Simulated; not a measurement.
# The 1T-NiTe2 bilayer (AA) under a gate

Wanted: Fermi level and gate voltage of the 1T-NiTe2 bilayer (AA) as it is charged.

Calculated with an electronic-structure code; plane-wave DFT, PBE-D3(BJ), built-in PAW, in the first sound run; inputs show where later runs differ.

**1. The starting structure**

The cell holds 6 atoms: 4 Te and 2 Ni. Its edges and angles: a = 3.780 Å, b = 3.780 Å, c = 47.608 Å, α = 90.0°, β = 90.0°, γ = 120.0°. Regions: layer 1: 1T-NiTe2, 3 atoms (2 Te and 1 Ni); layer 2: 1T-NiTe2, 3 atoms (2 Te and 1 Ni). Vacuum lies along c.

**2. Relaxing the slab**

The starting cell is a guess, so the in-plane lattice and the atoms are relaxed first, with the slab cut off from its images along the normal.

input.yaml

```yaml
crystal:
  lattice:
    - [3.78, 0.0, 0.0]
    - [-1.89, 3.2735760263, 0.0]
    - [0.0, 0.0, 47.6079233207]
  atoms:
    - { symbol: Te, position: [0.6666666667, 0.3333333333, 0.4127464218] }
    - { symbol: Ni, position: [0.0, 0.0, 0.4390441627] }
    - { symbol: Te, position: [0.3333333333, 0.6666666667, 0.4653419035] }
    - { symbol: Te, position: [0.6666666667, 0.3333333333, 0.5346580965] }
    - { symbol: Ni, position: [0.0, 0.0, 0.5609558373] }
    - { symbol: Te, position: [0.3333333333, 0.6666666667, 0.5872535782] }
  periodic: [true, true, false]
kpoints:
  mp_grid: { grid: [12, 12, 1] }
hamiltonian:
  xc: pbe
  dispersion: d3bj
scf:
  occupations: { method: fermi_dirac, width: 0.05 }
  convergence: { dr2_threshold: 1.0e-09 }
relax:
  f_tol: 0.004
  max_steps: 90
  cell: {}
output:
  write_potential: true
  write_density: true
  volumetric_format: npy
```

The run is started by

```console
$ dft run input.yaml --threads 4 --pin off --max-ram 16384MiB --backend cpu --events-out ev --progress --plain --runs-dir out
```

Numbers of over 12 decimals in the logs are rounded to 6 here.

What it wrote:

```text
Warning: relax.cell: scf.convergence.dr2_threshold = 1e-9 eV is looser than the 1.79008263972e-10 eV advised for a relaxation that steers and ends on the stress (1e-10 eV for each atom of the cell: 6, times the square of relax.cell.stress_2d_tol = 0.05 N/m over 18.3 Å (the atoms' height at the walk's start and 5 Å past either face), 2.731e-2 GPa, over a crystal's default 0.05). What an SCF threshold leaves in a stress goes as its square root, and in the free energy as the threshold itself, and one threshold admits the most on a small cell: [figures from the program's tests cut] Set scf.convergence.dr2_threshold to 1.79008263972e-10 eV or tighter. [rest of the remark cut]
Engine: dft, aarch64-unknown-linux-gnu
Pseudopotentials: kind: paw
Pseudopotential: Te, paw, valence charge 16, recommended cutoff 420 eV (normal), Te.paw
Pseudopotential: Ni, paw, valence charge 18, recommended cutoff 420 eV (normal), Ni.paw
Functional definition: PBE
  parameter kappa = 0.804
  parameter beta = 0.066725
  exchange = pbe_x(kappa = kappa, mu = beta*pi^2/3)
  correlation = pbe_c(beta = beta)
Crystal: 6 atoms, lattice volume = 589.106 Å³
Basis set: ecut = 420 eV, 11571 PW (Γ), exchange–correlation on 54×54×640 points (8 copies of the dense FFT grid, shifted against one another)
Bands: 60, of which v1, the nominal top of the filled ones, is band 50 counted from 1 (49 counted from 0)
Symmetry: 12 space group operations
Space group: P-3m1 (ITA 164), of the structure as read, at distance tolerance 8.4e-5 Å
k-points: 19 of 144
Non-local potential: Te, projectors of the file, l = 0: 2, l = 1: 2, l = 2: 2, l = 3: 2
Non-local potential: Ni, projectors of the file, l = 0: 3, l = 1: 2, l = 2: 3, l = 3: 1
PAW form: soft (Blöchl's): semilocal exchange-correlation on the pseudo side does not see the compensation charge
PAW one-centre angular grid: Te, 590 points (default); XC on 64 Gauss nodes
PAW one-centre angular grid: Ni, 590 points (default); XC on 64 Gauss nodes
Initial density: superposition of atomic densities (neutral atoms: chi_scale 0, normalization atom), corrected by the library's trained network
Initial wavefunctions: pseudopotential atomic-orbital guess
Functional: x = pbe(κ = 0.804, μ = 0.219515), c = pbe(β = 0.066725)
SCF iter   1: F=—  HF=-39602.431913 eV  |F-HF|=—  |Δ(HF+E_count)|=         —  Δρ=1.75e-3  dr2=2.22e-2  ethr=1.77e-3  ⟨swp⟩=16.8  Hψ=7210  notcnv=0  defer=20
preconditioner: auto → LDOS  [metal: Δε(μ)=0.027 eV  Ē_g=8.049 eV  σ=0.050 eV  W_gap=0.13  n_scr=96 (ndim 8)  ℏωp=10.1 eV  f_vac=0.744  D(μ)=3.82/eV (n_scr^D=16)  β→1.0]
SCF iter   2: F=—  HF=-39602.423078 eV  |F-HF|=—  |Δ(HF+E_count)|=   8.84e-3  Δρ=9.89e-4  dr2=4.00e-3  ethr=2.22e-5  ⟨swp⟩=4.3  Hψ=3143  notcnv=0  defer=35
SCF iter   3: F=—  HF=-39602.423463 eV  |F-HF|=—  |Δ(HF+E_count)|=   3.85e-4  Δρ=6.37e-4  dr2=1.96e-3  ethr=4.00e-6  ⟨swp⟩=3.2  Hψ=2082  notcnv=0  defer=35
SCF iter   4: F=—  HF=-39602.423322 eV  |F-HF|=—  |Δ(HF+E_count)|=   1.41e-4  Δρ=1.93e-4  dr2=3.12e-4  ethr=1.96e-6  ⟨swp⟩=2.0  Hψ=1406  notcnv=0  defer=35
SCF iter   5: F=—  HF=-39602.423288 eV  |F-HF|=—  |Δ(HF+E_count)|=   3.41e-5  Δρ=7.41e-5  dr2=3.39e-5  ethr=3.12e-7  ⟨swp⟩=2.2  Hψ=1745  notcnv=0  defer=35
SCF iter   6: F=—  HF=-39602.423281 eV  |F-HF|=—  |Δ(HF+E_count)|=   6.90e-6  Δρ=1.41e-5  dr2=1.57e-6  ethr=3.39e-8  ⟨swp⟩=3.0  Hψ=1776  notcnv=0  defer=35
SCF iter   7: F=—  HF=-39602.423332 eV  |F-HF|=—  |Δ(HF+E_count)|=   5.12e-5  Δρ=1.30e-5  dr2=7.38e-7  ethr=1.57e-9  ⟨swp⟩=3.0  Hψ=2291  notcnv=0  defer=35
SCF iter   8: F=—  HF=-39602.423332 eV  |F-HF|=—  |Δ(HF+E_count)|=   9.66e-8  Δρ=1.57e-6  dr2=2.43e-8  ethr=7.38e-10  ⟨swp⟩=2.7  Hψ=1840  notcnv=0  defer=35
SCF iter   9: F=—  HF=-39602.423333 eV  |F-HF|=—  |Δ(HF+E_count)|=   3.10e-7  Δρ=6.49e-7  dr2=2.02e-9  ethr=2.43e-11  ⟨swp⟩=3.2  Hψ=2389  notcnv=0  defer=35
SCF iter  10: F=-39602.423333 eV  HF=-39602.423333 eV  |F-HF|=5.28e-9  |Δ(HF+E_count)|=   1.26e-7  Δρ=3.83e-7  dr2=6.86e-10  ethr=1.00e-12  ⟨swp⟩=11.8  Hψ=8097  notcnv=0
SCF 1 converged in 10 iterations: F = -39602.423333 eV  dr2 = 6.86e-10
  greatest PAW one-centre occupation: 1.001 electrons in one spin orbital (limit 2), on the Ni atom at site 4 (counted from 0), in its partial waves of l = 1
relax step   1: F+E_penalty+E_count = -39602.42333274 eV  Δ(F+E_penalty+E_count) = +0.000e0 eV  max|allowed force component| = 1.071e0 eV/Å  Δτ_max = 0.0000 Å  P = +4.187 N/m  Ω = 589.106 Å³  fix = [c, alpha, beta]  reactions: c +0.000 N/m  (10 SCF iters, accepted)
Crystal: 6 atoms, lattice volume = 586.528 Å³
Basis set: ecut = 420 eV, 11511 PW (Γ), exchange–correlation on 54×54×640 points (8 copies of the dense FFT grid, shifted against one another)
Initial density: handed on by an earlier stage of this run
Initial wavefunctions: those handed on with the density
iter 1 solved again at ethr=7.79e-5 eV; its pass at ethr=3.10e-3 eV (dr2=7.79e-2 eV) is discarded
SCF iter   1: F=—  HF=-39602.663375 eV  |F-HF|=—  |Δ(HF+E_count)|=         —  Δρ=6.29e-3  dr2=7.65e-2  ethr=7.79e-5  ⟨swp⟩=4.6  Hψ=6850  notcnv=0
preconditioner: auto → LDOS  [metal: Δε(μ)=0.034 eV  Ē_g=7.761 eV  σ=0.050 eV  W_gap=0.17  n_scr=84 (ndim 8)  ℏωp=10.2 eV  f_vac=0.740  D(μ)=4.80/eV (n_scr^D=18)  β→1.0]
SCF iter   2: F=—  HF=-39602.669586 eV  |F-HF|=—  |Δ(HF+E_count)|=   6.21e-3  Δρ=1.66e-3  dr2=1.18e-2  ethr=7.65e-5  ⟨swp⟩=4.3  Hψ=2556  notcnv=0
SCF iter   3: F=—  HF=-39602.667153 eV  |F-HF|=—  |Δ(HF+E_count)|=   2.43e-3  Δρ=1.09e-3  dr2=5.29e-3  ethr=1.18e-5  ⟨swp⟩=3.1  Hψ=2685  notcnv=0
SCF iter   4: F=—  HF=-39602.666956 eV  |F-HF|=—  |Δ(HF+E_count)|=   1.97e-4  Δρ=1.50e-4  dr2=1.07e-4  ethr=5.29e-6  ⟨swp⟩=2.9  Hψ=1873  notcnv=0
SCF iter   5: F=—  HF=-39602.666974 eV  |F-HF|=—  |Δ(HF+E_count)|=   1.77e-5  Δρ=2.95e-4  dr2=3.33e-4  ethr=1.07e-7  ⟨swp⟩=3.9  Hψ=2736  notcnv=0
SCF iter   6: F=—  HF=-39602.666948 eV  |F-HF|=—  |Δ(HF+E_count)|=   2.55e-5  Δρ=5.61e-5  dr2=1.75e-5  ethr=1.07e-7  ⟨swp⟩=3.8  Hψ=2600  notcnv=0  defer=3
SCF iter   7: F=—  HF=-39602.666938 eV  |F-HF|=—  |Δ(HF+E_count)|=   1.01e-5  Δρ=2.25e-5  dr2=2.42e-6  ethr=1.75e-8  ⟨swp⟩=2.6  Hψ=2049  notcnv=0  defer=3
SCF iter   8: F=—  HF=-39602.666999 eV  |F-HF|=—  |Δ(HF+E_count)|=   6.05e-5  Δρ=1.38e-5  dr2=8.43e-7  ethr=2.42e-9  ⟨swp⟩=2.5  Hψ=1633  notcnv=0  defer=3
SCF iter   9: F=—  HF=-39602.666998 eV  |F-HF|=—  |Δ(HF+E_count)|=   2.59e-7  Δρ=3.88e-6  dr2=7.13e-8  ethr=8.43e-10  ⟨swp⟩=2.0  Hψ=1494  notcnv=0  defer=4
SCF iter  10: F=—  HF=-39602.666999 eV  |F-HF|=—  |Δ(HF+E_count)|=   4.96e-7  Δρ=5.26e-7  dr2=1.12e-9  ethr=7.13e-11  ⟨swp⟩=2.5  Hψ=1954  notcnv=0  defer=4
[...]
relax step   5: F+E_penalty+E_count = -39602.76218142 eV  Δ(F+E_penalty+E_count) = -4.306e-3 eV  max|allowed force component| = 4.936e-2 eV/Å  Δτ_max = 0.0433 Å  P = +0.392 N/m  Ω = 592.350 Å³  energy of the carried Pulay correction = -1.712e-4 eV  fix = [c, alpha, beta]  reactions: c +0.000 N/m  (10 SCF iters, accepted)
[...]
relax step   6: F+E_penalty+E_count = -39602.76277349 eV  Δ(F+E_penalty+E_count) = -5.921e-4 eV  max|allowed force component| = 5.053e-3 eV/Å  Δτ_max = 0.0041 Å  P = -0.002 N/m  Ω = 593.676 Å³  energy of the carried Pulay correction = -2.409e-4 eV  fix = [c, alpha, beta]  reactions: c -0.000 N/m  (8 SCF iters, accepted)
[...]
relax step   7: F+E_penalty+E_count = -39602.76277406 eV  Δ(F+E_penalty+E_count) = -5.723e-7 eV  max|allowed force component| = 1.522e-3 eV/Å  Δτ_max = 0.0010 Å  P = +0.006 N/m  Ω = 593.760 Å³  energy of the carried Pulay correction = -2.453e-4 eV  fix = [c, alpha, beta]  reactions: c +0.000 N/m  (5 SCF iters, accepted)
Initial wavefunctions: pseudopotential atomic-orbital guess (no wavefunctions were taken with the density)
iter 1 solved again at ethr=1.90e-6 eV; its pass at ethr=3.10e-3 eV (dr2=1.90e-3 eV) is discarded
SCF iter   1: F=—  HF=-39602.758736 eV  |F-HF|=—  |Δ(HF+E_count)|=         —  Δρ=8.20e-5  dr2=1.11e-6  ethr=1.90e-6  ⟨swp⟩=5.5  Hψ=10957  notcnv=0
eigensolver tolerance schedule: the retry pair's looser diagonalisation over-reported the residual by 1713.43 of it (diagonalisation noise at an unbounded share of the residual, at the tolerance the schedule requests for it); recorded, not acted on — ethr = c·dr2/N_el stays at c = 1.0e-1
preconditioner: auto → LDOS  [metal: Δε(μ)=0.008 eV  Ē_g=7.904 eV  σ=0.050 eV  W_gap=0.04  n_scr=96 (ndim 8)  ℏωp=10.1 eV  f_vac=0.752  D(μ)=4.11/eV (n_scr^D=16)  β→1.0]
SCF iter   2: F=—  HF=-39602.763011 eV  |F-HF|=—  |Δ(HF+E_count)|=   4.27e-3  Δρ=6.79e-6  dr2=5.15e-7  ethr=1.11e-9  ⟨swp⟩=5.0  Hψ=4062  notcnv=0  defer=5
SCF iter   3: F=—  HF=-39602.762991 eV  |F-HF|=—  |Δ(HF+E_count)|=   1.94e-5  Δρ=1.29e-5  dr2=6.61e-7  ethr=5.15e-10  ⟨swp⟩=3.0  Hψ=2471  notcnv=0  defer=6
SCF iter   4: F=—  HF=-39602.762994 eV  |F-HF|=—  |Δ(HF+E_count)|=   2.37e-6  Δρ=3.44e-6  dr2=6.05e-8  ethr=5.15e-10  ⟨swp⟩=2.1  Hψ=1527  notcnv=0  defer=6
SCF iter   5: F=—  HF=-39602.763011 eV  |F-HF|=—  |Δ(HF+E_count)|=   1.77e-5  Δρ=1.64e-6  dr2=1.06e-8  ethr=6.05e-11  ⟨swp⟩=3.1  Hψ=1714  notcnv=0  defer=6
iter 6 met the thresholds in force, and the SCF goes on: an eigenvalue changes by 3.94 meV, over its tolerance of 1.06 meV (output.eigenvalues, Limitations)
SCF iter   6: F=-39602.763012 eV  HF=-39602.763012 eV  |F-HF|=5.62e-8  |Δ(HF+E_count)|=   5.43e-7  Δρ=1.99e-7  dr2=4.66e-10  ethr=1.00e-12  ⟨swp⟩=19.7  Hψ=10150  notcnv=0
iter 7 met the thresholds in force, and the SCF goes on: an eigenvalue changes by 2.57 meV, over its tolerance of 1.09 meV (output.eigenvalues, Limitations)
SCF iter   7: F=-39602.763012 eV  HF=-39602.763012 eV  |F-HF|=4.19e-8  |Δ(HF+E_count)|=   1.53e-8  Δρ=3.48e-7  dr2=4.94e-10  ethr=1.00e-12  ⟨swp⟩=9.6  Hψ=7784  notcnv=0
Mixer restart at iter 7: flushing history
SCF iter   8: F=-39602.763012 eV  HF=-39602.763012 eV  |F-HF|=6.11e-8  |Δ(HF+E_count)|=   4.68e-8  Δρ=3.58e-6  dr2=6.23e-8  ethr=1.00e-12  ⟨swp⟩=3.1  Hψ=2204  notcnv=0  κ⁻¹=1.0e0(r=1)
SCF iter   9: F=-39602.763012 eV  HF=-39602.763012 eV  |F-HF|=4.07e-10  |Δ(HF+E_count)|=   5.57e-9  Δρ=6.69e-8  dr2=1.98e-10  ethr=1.00e-12  ⟨swp⟩=11.4  Hψ=8196  notcnv=0
SCF 8 converged in 9 iterations: F = -39602.763012 eV  dr2 = 1.98e-10
relax step   8: F+E_penalty+E_count = -39602.76301186 eV  Δ(F+E_penalty+E_count) = -2.378e-4 eV  max|allowed force component| = 1.500e-3 eV/Å  Δτ_max = 0.0000 Å  P = +0.004 N/m  Ω = 593.760 Å³  fix = [c, alpha, beta]  reactions: c +0.000 N/m  stress off target by 3.97e-3 N/m on what of the cell is left free  SCF on the basis re-selected at this cell (its energy is not comparable with the rows above)  (9 SCF iters)
basis re-selected at this cell: Δ(F+E_penalty+E_count) = -2.378e-4 eV, ΔP = -0.002 N/m vs the last step (what re-selecting the basis moved, of the pressure what is left beyond the Pulay correction that the steps carried, after the strain that the cell walked since its last selection, with what the two solves' SCF thresholds leave and, on support functions, any second-order correction that the steps lacked; it is no m [...]
WARN: The output density's exchange-correlation potential varies sharply where the density is thin. Do not read a vacuum level from v_tot or v_xc, or from such a field of the output density. On a cell that repeats whose density bears no net charge and no dipole along the vacuum's axis use v_es (v_loc + v_h of the components); under efield.dipole_correction with no amplitude use v_es + v_field, which holds any externa [...]
SCF converged after 9 iterations
an eigenvalue changed by more than its tolerance at an iteration that met the thresholds in force, so the SCF went on 2 times, its first undamped step at iteration 7: the last check found none over its tolerance
Free energy (F): -39602.763012 eV
Harris-Foulkes:  -39602.763012 eV  (|F-HF|=4.07e-10)
Internal energy: -39602.729149 eV  (E = F + TS)
E sigma→0 (E₀):  -39602.746080 eV
Entropy (-TS):   -0.033863 eV (-5.644 meV/atom)
Fermi energy:    -4.546603 eV
--- Per-component energies (eV) ---
  E_band       = -3321.054187
  E_kinetic    = 1292.499723
  E_local      = -638600.989889  (includes V_loc(G=0)·N_el)
  E_nonlocal   = 33.450286
  E_hartree    = 318584.802585
  E_xc         = -668.023875
  E_vxc        = -637.045746  (∫ρ·V_xc dr)
  E_paw        = -21913.426022  (= ΣΔE_a)
  E_vpaw       = -2578.580930  (= ΣTr[D̂ρ^β])
  E_aug_tail   = 0.000178  (compensation charges beyond the density's cutoff)
  E_ewald      = 301671.388916
  E_disp       = -2.431050  (pairwise vdW)
  E_smearing   = -0.033863  (= −TS)
  E_closure    = 0.000000  (closes the sum)
  Σ components = -39602.763012   (vs F -39602.763012, Δ=0.00e0)
--- Forces (eV/Å), atoms counted from 1 ---
  atom   1  Te    -0.00000000    -0.00000000    -0.00006068
  atom   2  Ni     0.00000000    -0.00000000    -0.00107470
  atom   3  Te     0.00000000     0.00000000     0.00150033
  atom   4  Te     0.00000000    -0.00000000    -0.00150033
  atom   5  Ni     0.00000000     0.00000000     0.00107470
  atom   6  Te     0.00000000     0.00000000     0.00006068
  max |Σ_I F_I| component: 9.49e-20 eV/Å
--- 2D stress c σ (N/m, compression-positive) ---
        0.003972       0.000000       0.000000
       -0.000000       0.003972       0.000000
        0.000000       0.000000       0.000000
  P = ½ c Tr σ = 0.0040 N/m
--- Band table (eV; the first three rows and the last of 19) ---
  k-point 0: bands = [... 46 lower, -4.5168, -4.1264, -4.1264, -3.3501, -3.1850, -3.1850, -2.8284, -2.8284, ... 6 higher]
  k-point 1: bands = [... 46 lower, -4.7206, -4.6442, -4.2880, -3.7011, -3.2635, -3.2289, -3.0619, -2.7941, ... 6 higher]
  k-point 2: bands = [... 46 lower, -5.1656, -5.0830, -4.7137, -4.6455, -3.9927, -3.3453, -2.9559, -2.7481, ... 6 higher]
  k-point 18: bands = [... 46 lower, -6.3098, -6.3098, -6.0859, -6.0859, -4.6364, -4.6364, -3.2414, -3.2414, ... 6 higher]
  the weakly bound empty levels are not read free of the cell's end (no_gap_told)
--- Relaxed structure (7 steps of the walk, 7 accepted, 1 SCFs on fresh bases) ---
  F+E_penalty+E_count = -39602.76301186 eV   max|allowed force component| = 1.500e-3 eV/Å   (the final SCF, on the basis selected at the relaxed cell)
  cell:  # Å, volume = 593.7600 Å³
    - [3.794902, 0, 0]
    - [-1.897451, 3.286481, 0]
    - [0, 0, 47.6079233207]
  atoms:
    - { symbol: Te, position: [0.666667, 0.333333, 0.416928] }
    - { symbol: Ni, position: [0, 0, 0.445549] }
    - { symbol: Te, position: [0.333333, 0.666667, 0.473093] }
    - { symbol: Te, position: [0.666667, 0.333333, 0.526907] }
    - { symbol: Ni, position: [0, 0, 0.554451] }
    - { symbol: Te, position: [0.333333, 0.666667, 0.583072] }
```

It took 1.8 min on 4 threads of Arm Neoverse V1, shared host; peak memory 1.5 GiB.

Relaxation path:

```tsv
step	energy less that of the first step (eV)	largest force component (eV/Å)	volume (Å³)
1	0.0000	1.0705	589.11
2	-0.2437	0.2658	586.53
3	-0.3258	0.1569	582.40
4	-0.3345	0.0788	585.39
5	-0.3388	0.0494	592.35
6	-0.3394	0.0051	593.68
7	-0.3394	0.0015	593.76
8*	-0.3397	0.0015	593.76
```

Relaxation steps marked * repeat the geometry before them on a plane-wave basis chosen anew for their cell, so energy and pressure can jump there.

The run keeps the 12 symmetry operations that it works with, so distortions that break them were not tested.

```tsv
cell as run	before	after	change
a (Å)	3.780	3.795	+0.4 %
b (Å)	3.780	3.795	+0.4 %
```

The atoms that moved most (Å, along periodic axes as changes of fractional coordinates times the final cell, across vacuum about the mean position):

```tsv
atom	dx	dy	dz	length
Te3	0.000	0.000	0.369	0.369
Te4	0.000	0.000	-0.369	0.369
Ni5	0.000	0.000	-0.310	0.310
Ni2	0.000	0.000	0.310	0.310
Te1	0.000	0.000	0.199	0.199
Te6	0.000	0.000	-0.199	0.199
```

Final coordinates:

```xyz
6
Lattice="3.7949 0.0000 0.0000 -1.8975 3.2865 0.0000 0.0000 0.0000 47.6079" Properties=species:S:1:pos:R:3
Te    1.8975    1.0955   19.8491
Ni    0.0000    0.0000   21.2117
Te    0.0000    2.1910   22.5230
Te    1.8975    1.0955   25.0849
Ni    0.0000    0.0000   26.3962
Te    0.0000    2.1910   27.7589
```

This step gave:

```
energy at zero smearing : -39602.7461 eV
```

The lattice constant a goes from 3.780 to 3.795 Å.

(Continued in part 2 of 4.)

[Logs are printed without paths, hosts, clocks, repeated set-up lines and the standing remarks that a program may print on its own settings, such as how far it seeks lower states.]

[Hosts, paths, dates, database ids (printed as entryN), source tags and the programs' standing remarks are cut or masked in the printed files.]

[Maps of the electrostatic potential energy from the program leave out the sawtooth potential of an applied field or a dipole correction, so their vacuum need not be flat; planar profiles and work functions include it.]
